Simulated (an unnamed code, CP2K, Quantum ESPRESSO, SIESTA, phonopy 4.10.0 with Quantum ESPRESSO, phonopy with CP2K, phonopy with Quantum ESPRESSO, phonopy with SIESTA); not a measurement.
**Y2NF2 (P-3m1): frozen phonons in the unit cell**

Is this structure of Y2NF2 (P-3m1) stable at the zone centre, and do the programs agree?

Method: DFT LDA, scalar-relativistic, plane waves, PseudoDojo norm-conserving pseudopotentials (first level), in Quantum ESPRESSO 7.5.

### 1. Starting point

The cell holds 5 atoms: 1 N, 2 Y and 2 F. Its edges and angles: a = 3.600 Å, b = 3.600 Å, c = 20.000 Å, α = 90.0°, β = 90.0°, γ = 120.0°. Vacuum lies along c.

### 2. A first look

A cheap run with smearing and empty bands tells whether the crystal has a gap, which sets the smearing width and the k meshes later on.

This step: DFT LDA, scalar-relativistic, plane waves, PAW; PAW set soft_1 (unnamed code).

Input file input.yaml:

```yaml
crystal:
  lattice:
    - [3.6, 0.0, 0.0]
    - [-1.8, 3.11769, 0.0]
    - [0.0, 0.0, 20.0]
  atoms:
    - { symbol: "N", position: [0.0, 0.0, 0.5] }
    - { symbol: "Y", position: [0.333333, 0.666667, 0.56] }
    - { symbol: "Y", position: [0.666667, 0.333333, 0.44] }
    - { symbol: F, position: [0.666667, 0.333333, 0.6175] }
    - { symbol: F, position: [0.333333, 0.666667, 0.3825] }
kpoints:
  mp_grid: { grid: [6, 6, 1] }
hamiltonian:
  xc: lda
  pseudopotentials: { kind: paw, paw: { folder: soft_1 }, xc_functional: pbe }
scf:
  occupations: { method: gaussian, width: 0.1 }
output:
  forces: true
  stress: true
  eigenvalues: true
```

Launch:

```
$ dft run input.yaml --threads 4 --pin off --max-ram 9216MiB --backend cpu --events-out ev --progress --plain --runs-dir out
```

Numbers of over 12 decimals in the logs are rounded to 6 here.

What it wrote:

```text
Warning: the atoms were moved onto the symmetric positions of the space group found under crystal.symmetry.tolerance 1.0e-5 (fractional; no operation is sought that the atoms, as they stand in a round, miss by more than twice it, and no atom is moved by as much as it), and the run uses the moved positions. Before a round's move an operation carried an atom to 3.60e-6 Å from where it should land, the largest such dist [...]
Engine: dft, aarch64-unknown-linux-gnu
Pseudopotentials: kind: paw
Pseudopotential: N, paw, valence charge 5, recommended cutoff 420 eV (normal), soft_1/N.paw
Pseudopotential: Y, paw, valence charge 11, recommended cutoff 420 eV (normal), soft_1/Y.paw
Pseudopotential: F, paw, valence charge 7, recommended cutoff 420 eV (normal), soft_1/F.paw
Functional definition: SPW92
  exchange = slater_x
  correlation = pw_c
Crystal: 5 atoms, lattice volume = 224.474 Å³
Basis set: ecut = 420 eV, 4315 PW (Γ)
[...]
Σ components = -9461.031243   (vs F -9461.031243, Δ=0.00e0)
--- Forces (eV/Å), atoms counted from 1 ---
  atom   1  N      0.00000000     0.00000000     0.00000000
  atom   2  Y      0.00000000     0.00000000     1.48941815
  atom   3  Y     -0.00000000    -0.00000000    -1.48941815
  atom   4  F     -0.00000000    -0.00000000    -0.18453862
  atom   5  F      0.00000000     0.00000000     0.18453862
  max |Σ_I F_I| component: 2.78e-17 eV/Å
--- Stress (GPa, compression-positive) ---
       -4.415537       0.000000      -0.000000
       -0.000000      -4.415537      -0.000000
       -0.000000      -0.000000       1.929983
  P = ⅓ Tr σ = -2.3004 GPa (-23.004 kbar)
--- Band table (eV; the first three rows and the last of 7) ---
  k-point 0: bands = [... 17 lower, -2.5976, -2.2300, -2.2300, 2.4243, 2.4712, 2.4712, 3.1121, 4.0385]
  k-point 1: bands = [... 17 lower, -2.5577, -2.3431, -2.2594, 1.8982, 2.9313, 3.0909, 3.4576, 3.7067]
  k-point 2: bands = [... 17 lower, -2.6627, -2.2270, -2.0583, 1.1859, 3.5361, 4.0315, 4.0993, 4.5939]
  k-point 6: bands = [... 17 lower, -2.5015, -2.5015, -2.0110, 2.7083, 2.8476, 2.8476, 4.8835, 5.6193]
[key lines of the parts left out:]
SCF converged after 10 iterations
Free energy (F): -9461.031243 eV
Fermi energy:    1.583670 eV
```

Wall time 1.2 s (4 threads of Arm Neoverse V1, shared host); peak memory 0.47 GiB; 4 s of CPU time.

Numbers from this step:

```
gap on the k-mesh : 0 eV
area per atom     : 2.245 Å²
```

No gap opens on this mesh, so smearing is kept.

### 3. Relaxing the cell, Quantum ESPRESSO LDA

A level has its own equilibrium cell, which is sought here; levels that aren't relaxed below take the first one's cell. Plane waves with PseudoDojo NC potentials: the basis doesn't move with the atoms and converges with the cutoff.

This step: DFT LDA, scalar-relativistic, plane waves, PseudoDojo norm-conserving pseudopotentials (Quantum ESPRESSO 7.5).

Input file relax.py:

```python
import os
import numpy as np
from ase.io import read, write
from ase.calculators.espresso import Espresso, EspressoProfile
from ase.constraints import FixSymmetry
from ase.optimize import BFGS
from ase.filters import FrechetCellFilter

def calculator(label):
    return Espresso(profile=EspressoProfile(command='mpirun -n 4 pw.x -nk 4', pseudo_dir=os.path.abspath('pseudo')), directory=label,
                    pseudopotentials={'N': 'N.upf', 'Y': 'Y.upf', 'F': 'F.upf'}, kpts=(12, 12, 1),
                    input_data=dict(ecutwfc=88.0, ecutrho=352.0, occupations='smearing', smearing='fd', degauss=0.00735, conv_thr=1e-10,
                                    mixing_beta=0.7, electron_maxstep=200, tprnfor=True, tstress=True, disk_io='none'))

atoms = read('POSCAR')
atoms.set_constraint(FixSymmetry(atoms, symprec=1e-3))
atoms.calc = calculator('relax')
opt = BFGS(FrechetCellFilter(atoms, mask=[1, 1, 0, 0, 0, 1]), trajectory='relax.traj')
if not opt.run(fmax=0.002, steps=80):
    raise RuntimeError('relaxation not converged')
print('cell', atoms.cell.cellpar().round(4), 'volume per atom', round(atoms.get_volume() / len(atoms), 4))
```

Input file POSCAR:

```
N  Y  F 
 1.0000000000000000
     3.6000000000000001    0.0000000000000000    0.0000000000000000
    -1.8000000000000000    3.1176900000000001    0.0000000000000000
     0.0000000000000000    0.0000000000000000   20.0000000000000000
 N   Y   F  
   1   2   2
Direct
  0.0000000000000000  0.0000000000000000  0.5000000000000000
  0.3333330000000000  0.6666670000000000  0.5600000000000001
  0.6666670000000001  0.3333330000000000  0.4400000000000001
  0.6666670000000001  0.3333330000000000  0.6175000000000002
  0.3333330000000000  0.6666670000000000  0.3825000000000001
```

Launch:

```
$ python relax.py
```

What it wrote:

```text
[banners, grids, parts of the stress and lines that vanish by symmetry left out]
[clock times left out]
Step          Energy          fmax
BFGS:    0    -3852.657966        1.466772
BFGS:    1    -3852.751637        1.162261
BFGS:    2    -3852.922917        0.728703
BFGS:    3    -3852.962197        0.710678
[...]
BFGS:   10    -3853.180660        0.002498
BFGS:   11    -3853.180661        0.000247
cell [  3.3901   3.3901  20.      90.      90.     120.    ] volume per atom 39.8124
```

The steps of the relaxation:

```
step  energy less that of the first step (eV)  largest force (eV/Å)  volume (Å³)
   1                                   0.0000                1.4668       224.47
   2                                  -0.0937                0.9581       222.89
   3                                  -0.2650                0.6546       215.97
   4                                  -0.3042                0.7107       213.82
   5                                  -0.4768                0.5639       199.69
   6                                  -0.4881                0.4079       199.42
   7                                  -0.5026                0.3867       199.51
   8                                  -0.5154                0.3715       199.45
   9                                  -0.5216                0.1684       199.26
  10                                  -0.5226                0.0314       199.11
  11                                  -0.5227                0.0025       199.07
  12                                  -0.5227                0.0002       199.06
```

```
cell as run  before  after  change
      a (Å)   3.600  3.390  -5.8 %
      b (Å)   3.600  3.390  -5.8 %
```

The atoms that moved most (Å, along periodic axes as changes of fractional coordinates times the final cell, across vacuum about the mean position):

```
atom     dx     dy      dz  length
  F4  0.000  0.000   0.177   0.177
  F5  0.000  0.000  -0.177   0.177
  Y3  0.000  0.000  -0.116   0.116
  Y2  0.000  0.000   0.116   0.116
```

Final coordinates:

```xyz
5
Lattice="3.3901 0.0000 0.0000 -1.6951 2.9359 0.0000 0.0000 0.0000 20.0000" Properties=species:S:1:pos:R:3
N     0.0000    0.0000   10.0000
Y     0.0000    1.9573   11.3157
Y     1.6951    0.9786    8.6843
F     1.6951    0.9786   12.5268
F     0.0000    1.9573    7.4732
```

Numbers from this step:

```
area per atom : 1.991 Å²
```

The cutoff is raised for this step, since the stress converges more slowly than the forces and a low one would shrink the cell.

### 4. Forces on displaced atoms, Quantum ESPRESSO LDA (own cell)

At the zone centre all cells move alike, so single atoms of the unit cell are moved, by 0.03 Å along the few directions that symmetry leaves unlike.

Input file forces.py:

```python
import os
import numpy as np
from ase.io import read, write
from ase.calculators.espresso import Espresso, EspressoProfile
from glob import glob

def calculator(label):
    return Espresso(profile=EspressoProfile(command='mpirun -n 4 pw.x -nk 4', pseudo_dir=os.path.abspath('pseudo')), directory=label,
                    pseudopotentials={'N': 'N.upf', 'Y': 'Y.upf', 'F': 'F.upf'}, kpts=(12, 12, 1),
                    input_data=dict(ecutwfc=72.0, ecutrho=288.0, occupations='smearing', smearing='fd', degauss=0.00735, conv_thr=1e-10,
                                    mixing_beta=0.7, electron_maxstep=200, tprnfor=True, tstress=False, disk_io='none'))

forces = []
for name in sorted(glob('POSCAR-*')):
    atoms = read(name, format='vasp')
    atoms.calc = calculator(name.replace('POSCAR', 'disp'))
    forces.append(atoms.get_forces())
    print(name, 'energy', round(atoms.get_potential_energy(), 6), 'eV  largest force', round(float(abs(forces[-1]).max()), 5), 'eV/A', flush=True)
np.save('forces.npy', np.array(forces))
```

Input file POSCAR:

```
N  Y  F 
 1.0000000000000000
     3.3901107570197442    0.0000000000000000    0.0000000000000000
    -1.6950553785098721    2.9359220372219932    0.0000000000000000
     0.0000000000000000    0.0000000000000000   20.0000000000000000
 N   Y   F  
   1   2   2
Direct
  0.0000000000000000  0.0000000000000000  0.5000000000000000
  0.3333333333333333  0.6666666666666666  0.5657872000000000
  0.6666666666666666  0.3333333333333333  0.4342128000000000
  0.6666666666666666  0.3333333333333333  0.6263408000000000
  0.3333333333333333  0.6666666666666666  0.3736592000000001
```

Input file displace.py:

```python
import phonopy
from phonopy.interface.calculator import read_crystal_structure, write_supercells_with_displacements

cell, info = read_crystal_structure('POSCAR', interface_mode='vasp')
ph = phonopy.Phonopy(cell, supercell_matrix=[1, 1, 1], primitive_matrix='P')
ph.generate_displacements(distance=0.03, is_diagonal=False)
write_supercells_with_displacements('vasp', ph.supercell, ph.supercells_with_displacements)
ph.save('phonopy_disp.yaml')
print(len(ph.supercells_with_displacements), 'displaced supercells of', len(ph.supercell), 'atoms')
```

Launch:

```
$ python displace.py
$ python forces.py
```

What it wrote:

```text
[banners, grids, parts of the stress and lines that vanish by symmetry left out]
POSCAR-001 energy -3853.148797 eV  largest force 0.32521 eV/A
POSCAR-002 energy -3853.148801 eV  largest force 0.32498 eV/A
[...]
POSCAR-007 energy -3853.149881 eV  largest force 0.25176 eV/A
POSCAR-008 energy -3853.149838 eV  largest force 0.25682 eV/A
```

The largest force components lie between 0.13 and 0.63 eV/Å.

### 5. Force constants by phonopy, Quantum ESPRESSO LDA (own cell)

Forces over shifts give the constants, symmetry fills in the rest, and the drift of the forces is removed so that the acoustic modes vanish at Γ.

Input file phonons.py:

```python
import numpy as np
import phonopy

ph = phonopy.load('phonopy_disp.yaml', produce_fc=False, is_nac=False)
f = np.load('forces.npy')
ph.forces = f - f.mean(axis=1, keepdims=True)
ph.produce_force_constants()
ph.symmetrize_force_constants()
ph.run_qpoints([[0, 0, 0]])
print('THz', np.round(ph.qpoints.frequencies[0], 3))
ph.set_irreps([0, 0, 0], degeneracy_tolerance=0.05)
ph.show_irreps()
```

Launch:

```
$ python phonons.py
```

What it wrote:

```text
THz [-0.     0.     0.     4.02   4.02   6.351  8.026  8.026  8.196  8.196
 11.098 12.095 14.215 14.215 14.533]

-------------------------------
  Irreducible representations
-------------------------------
q-point: [0. 0. 0.]
Point group: -3m
Point group at q-point: -3m

Original rotation matrices:

     1         2         3         4         5         6
 --------  --------  --------  --------  --------  --------
  1  0  0  -1  0  0   0 -1  0   0  1  0  -1  1  0   1 -1  0
  0  1  0   0 -1  0   1 -1  0  -1  1  0  -1  0  0   1  0  0
  0  0  1   0  0 -1   0  0  1   0  0 -1   0  0  1   0  0 -1

     7         8         9        10        11        12
 --------  --------  --------  --------  --------  --------
  0  1  0   0 -1  0   1 -1  0  -1  1  0  -1  0  0   1  0  0
  1  0  0  -1  0  0   0 -1  0   0  1  0  -1  1  0   1 -1  0
  0  0 -1   0  0  1   0  0 -1   0  0  1   0  0 -1   0  0  1

Transformation matrix:

 1.000  0.000  0.000
 0.000  1.000  0.000
 0.000  0.000  1.000

Rotation matrices after transformation matrix:

     E         i        C3        S6        C3        S6
 --------  --------  --------  --------  --------  --------
  1  0  0  -1  0  0   0 -1  0   0  1  0  -1  1  0   1 -1  0
  0  1  0   0 -1  0   1 -1  0  -1  1  0  -1  0  0   1  0  0
  0  0  1   0  0 -1   0  0  1   0  0 -1   0  0  1   0  0 -1

    C2'       sgd       C2'       sgd       C2'       sgd
 --------  --------  --------  --------  --------  --------
  0  1  0   0 -1  0   1 -1  0  -1  1  0  -1  0  0   1  0  0
  1  0  0  -1  0  0   0 -1  0   0  1  0  -1  1  0   1 -1  0
  0  0 -1   0  0  1   0  0 -1   0  0  1   0  0 -1   0  0  1

Character table:

  1 (  -0.000): Not found. Try adjusting tolerance value in IRREPS.
    ( 3,   0.0) ( 3, 180.0) ( 0,   0.0) ( 0,   0.0) ( 0,   0.0) ( 0,   0.0)
    ( 1, 180.0) ( 1,   0.0) ( 1, 180.0) ( 1,   0.0) ( 1, 180.0) ( 1,   0.0)

  4 (   4.020): Eg
    ( 2,   0.0) ( 2,   0.0) ( 1, 180.0) ( 1, 180.0) ( 1, 180.0) ( 1, 180.0)
    ( 0,   0.0) ( 0,   0.0) ( 0,   0.0) ( 0,   0.0) ( 0,   0.0) ( 0,   0.0)

  6 (   6.351): A1g
    ( 1,   0.0) ( 1,   0.0) ( 1,   0.0) ( 1,   0.0) ( 1,   0.0) ( 1,   0.0)
    ( 1,   0.0) ( 1,   0.0) ( 1,   0.0) ( 1,   0.0) ( 1,   0.0) ( 1,   0.0)

  7 (   8.026): Eg
    ( 2,   0.0) ( 2,   0.0) ( 1, 180.0) ( 1, 180.0) ( 1, 180.0) ( 1, 180.0)
    ( 0,   0.0) ( 0,   0.0) ( 0,   0.0) ( 0,   0.0) ( 0,   0.0) ( 0,   0.0)

  9 (   8.196): Eu
    ( 2,   0.0) ( 2, 180.0) ( 1, 180.0) ( 1,   0.0) ( 1, 180.0) ( 1,   0.0)
    ( 0,   0.0) ( 0,   0.0) ( 0,   0.0) ( 0,   0.0) ( 0,   0.0) ( 0,   0.0)

 11 (  11.098): A2u
    ( 1,   0.0) ( 1, 180.0) ( 1,   0.0) ( 1, 180.0) ( 1,   0.0) ( 1, 180.0)
    ( 1, 180.0) ( 1,   0.0) ( 1, 180.0) ( 1,   0.0) ( 1, 180.0) ( 1,   0.0)

 12 (  12.095): A1g
    ( 1,   0.0) ( 1,   0.0) ( 1,   0.0) ( 1,   0.0) ( 1,   0.0) ( 1,   0.0)
    ( 1,   0.0) ( 1,   0.0) ( 1,   0.0) ( 1,   0.0) ( 1,   0.0) ( 1,   0.0)

 13 (  14.215): Eu
    ( 2,   0.0) ( 2, 180.0) ( 1, 180.0) ( 1,   0.0) ( 1, 180.0) ( 1,   0.0)
    ( 0,   0.0) ( 0,   0.0) ( 0,   0.0) ( 0,   0.0) ( 0,   0.0) ( 0,   0.0)

 15 (  14.533): A2u
    ( 1,   0.0) ( 1, 180.0) ( 1,   0.0) ( 1, 180.0) ( 1,   0.0) ( 1, 180.0)
    ( 1, 180.0) ( 1,   0.0) ( 1, 180.0) ( 1,   0.0) ( 1, 180.0) ( 1,   0.0)
```

Numbers from this step:

```yaml
highest_optical_zone_centre_mode_no_lo_to_term: 484.8 cm⁻¹
lowest_optical_zone_centre_mode: 134.1 cm⁻¹
```

No LO-TO term; unit eigenvectors of the mass-weighted matrix. The modes at Γ (shares of kinetic energy by element, %):

```
mode  frequency (cm⁻¹)  N %  Y %  F %
   1               0.0    6   77   17
   2               0.0    6   77   17
   3               0.0    6   77   17
   4             134.1    0   81   19
   5             134.1    0   81   19
   6             211.8    0   67   33
   7             267.7    0   19   81
   8             267.7    0   19   81
   9             273.4    0   16   83
  10             273.4    0   16   83
  11             370.2   11   10   79
  12             403.4    0   33   67
  13             474.1   93    6    0
  14             474.1   93    6    0
  15             484.8   83   12    4
```

Displacements in mode 4 (134.1 cm⁻¹), the largest set to 1:
```
N1   0.00  0.00  0.00
Y2  -0.31 -0.95  0.00
Y3   0.31  0.95  0.00
F4  -0.32 -1.00  0.00
F5   0.32  1.00  0.00
```

Displacements in mode 9 (273.4 cm⁻¹), the largest set to 1:
```
N1   0.00 -0.12  0.00
Y2  -0.01 -0.20  0.00
Y3  -0.01 -0.20  0.00
F4   0.03  1.00  0.00
F5   0.03  1.00  0.00
```

The lowest optical mode at Γ lies at 134 cm⁻¹.

### 6. Relaxing the atoms, SIESTA LDA DZP

The cell is kept, and the atoms are brought to rest at this level, so that the force constants belong to its own geometry. Strictly confined atomic orbitals (DZP) keep the basis small; forces then carry an error of the basis and a ripple from the real-space grid.

This step: DFT LDA, numerical atomic orbitals (DZP), PseudoDojo norm-conserving pseudopotentials converted to PSML (SIESTA 5.4.2).

Input file relax.py:

```python
import os
import numpy as np
from ase.io import read, write
from ase.units import Rydberg
from ase.calculators.siesta import Siesta
from ase.calculators.siesta.parameters import Species
from ase.constraints import FixSymmetry
from ase.optimize import BFGS

def calculator(label):
    return Siesta(label='siesta', directory=label, command='mpirun -n 4 siesta < PREFIX.fdf > PREFIX.out', xc='PW92', basis_set='DZP',
                  energy_shift=0.005 * Rydberg, mesh_cutoff=800 * Rydberg, spin='non-polarized', pseudo_path=os.path.abspath('pseudo'), symlink_pseudos=True,
                  species=[Species(symbol=e, basis_set='DZP', pseudopotential=e + '.psml') for e in ['N', 'Y', 'F']],
                  fdf_arguments={'kgrid.MonkhorstPack': ['12 0 0 0.0', '0 12 0 0.0', '0 0 1 0.0'], 'SCF.DM.Tolerance': 1e-6, 'MaxSCFIterations': 200, 'SCF.MustConverge': True,
                                 'ElectronicTemperature': '0.1 eV', 'SCF.Mixer.Weight': 0.2, 'SCF.Mixer.History': 8, 'Diag.ParallelOverK': True,
                                 'Grid.CellSampling': ['0.5 0.5 0.0', '0.5 0.0 0.5', '0.0 0.5 0.5']})

atoms = read('POSCAR')
atoms.set_constraint(FixSymmetry(atoms, symprec=1e-3))
atoms.calc = calculator('relax')
opt = BFGS(atoms, trajectory='relax.traj')
if not opt.run(fmax=0.002, steps=80):
    raise RuntimeError('relaxation not converged')
print('cell', atoms.cell.cellpar().round(4), 'volume per atom', round(atoms.get_volume() / len(atoms), 4))
```

POSCAR is that of step 4.

Launch:

```
$ python relax.py
```

What it wrote:

```text
[clock times left out]
Step          Energy          fmax
BFGS:    0    -3851.738174        0.231449
BFGS:    1    -3851.739385        0.135253
BFGS:    2    -3851.740158        0.065159
BFGS:    3    -3851.740293        0.062267
BFGS:    4    -3851.740759        0.034575
BFGS:    5    -3851.740826        0.014955
BFGS:    6    -3851.740834        0.001111
cell [  3.3901   3.3901  20.      90.      90.     120.    ] volume per atom 39.8124
```

Relaxation path:

```
step  energy less that of the first step (eV)  largest force (eV/Å)
   1                                   0.0000                0.2314
   2                                  -0.0012                0.1353
   3                                  -0.0020                0.0652
   4                                  -0.0021                0.0623
   5                                  -0.0026                0.0346
   6                                  -0.0027                0.0150
   7                                  -0.0027                0.0011
```

The atoms that moved most (Å):

```
atom     dx     dy      dz  length
  Y3  0.000  0.000  -0.012   0.012
  Y2  0.000  0.000   0.012   0.012
  F5  0.000  0.000  -0.011   0.011
  F4  0.000  0.000   0.011   0.011
```

The relaxed structure:

```xyz
5
Lattice="3.3901 0.0000 0.0000 -1.6951 2.9359 0.0000 0.0000 0.0000 20.0000" Properties=species:S:1:pos:R:3
N     0.0000    0.0000   10.0000
Y     0.0000    1.9573   11.3274
Y     1.6951    0.9786    8.6726
F     1.6951    0.9786   12.5383
F     0.0000    1.9573    7.4617
```

The free energy falls by 0.5 meV an atom, and the optimiser's largest gradient ends at 0.001 eV/Å.

[end of part 1 of 3]

[Host names and launcher messages were left out of these logs when they were recorded.]

[Logs are printed without paths, hosts, clocks, repeated set-up lines and the standing remarks that a program may print on its own settings, such as how far it seeks lower states.]

[Hosts, paths, dates, database ids (printed as entryN), source tags and the programs' standing remarks are cut or masked in the printed files.]
